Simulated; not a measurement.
Records of electronic-structure calculations.

```cif
data_lihif
_symmetry_space_group_name_H-M 'R3m:H'
_symmetry_Int_Tables_number 160
_cell_length_a 4.2252
_cell_length_b 4.2252
_cell_length_c 17.3749
_cell_angle_alpha 90.000
_cell_angle_beta 90.000
_cell_angle_gamma 120.000
_cell_volume 268.62
loop_
_atom_site_label
_atom_site_type_symbol
_atom_site_symmetry_multiplicity
_atom_site_Wyckoff_symbol
_atom_site_fract_x
_atom_site_fract_y
_atom_site_fract_z
_atom_site_occupancy
Li1 Li 3 a 0.66667 0.33333 0.32673 1
H1 H 3 a 0.33333 0.66667 0.19257 1
F1 F 3 a 0.33333 0.66667 0.24915 1
I1 I 3 a 0.33333 0.66667 0.06488 1
_calc_subject 'LiHIF (built on the sites of a database entry of LiHF2): the cell at rest'
_calc_method 'DFT PBEsol, scalar-relativistic, plane waves, PAW'
_calc_program 'unnamed code'
_calc_settings_of_one_run 'cutoff 420 eV, 6×6×6 k-mesh, fixed occupations'
_calc_cost '4 runs, 57 s in all on 4 threads of Arm Neoverse V1, shared host (the runs of this entry)'
_calc_notes 'The structure was built from a prototype and need not be the compound’s stable phase. Spin-orbit coupling is left out, which can matter for the heavy elements here. The starting cell was built on a prototype and not taken from a measurement, so the phase need not exist.'
_calc_space_group_after_relaxation_within_0p01_a 'R3m'
_calc_lattice_constant_a '4.225 Å'
_calc_lattice_constant_b '4.225 Å'
_calc_lattice_constant_c '17.375 Å'
_calc_volume_per_atom '22.4 Å³'
_calc_gap_on_the_k_mesh '3.47 eV'
```

[Logs are printed without paths, hosts, clocks, repeated set-up lines and the standing remarks that a program may print on its own settings, such as how far it seeks lower states.]

[Hosts, paths, dates, database ids (printed as entryN), source tags and the programs' standing remarks are cut or masked in the printed files.]
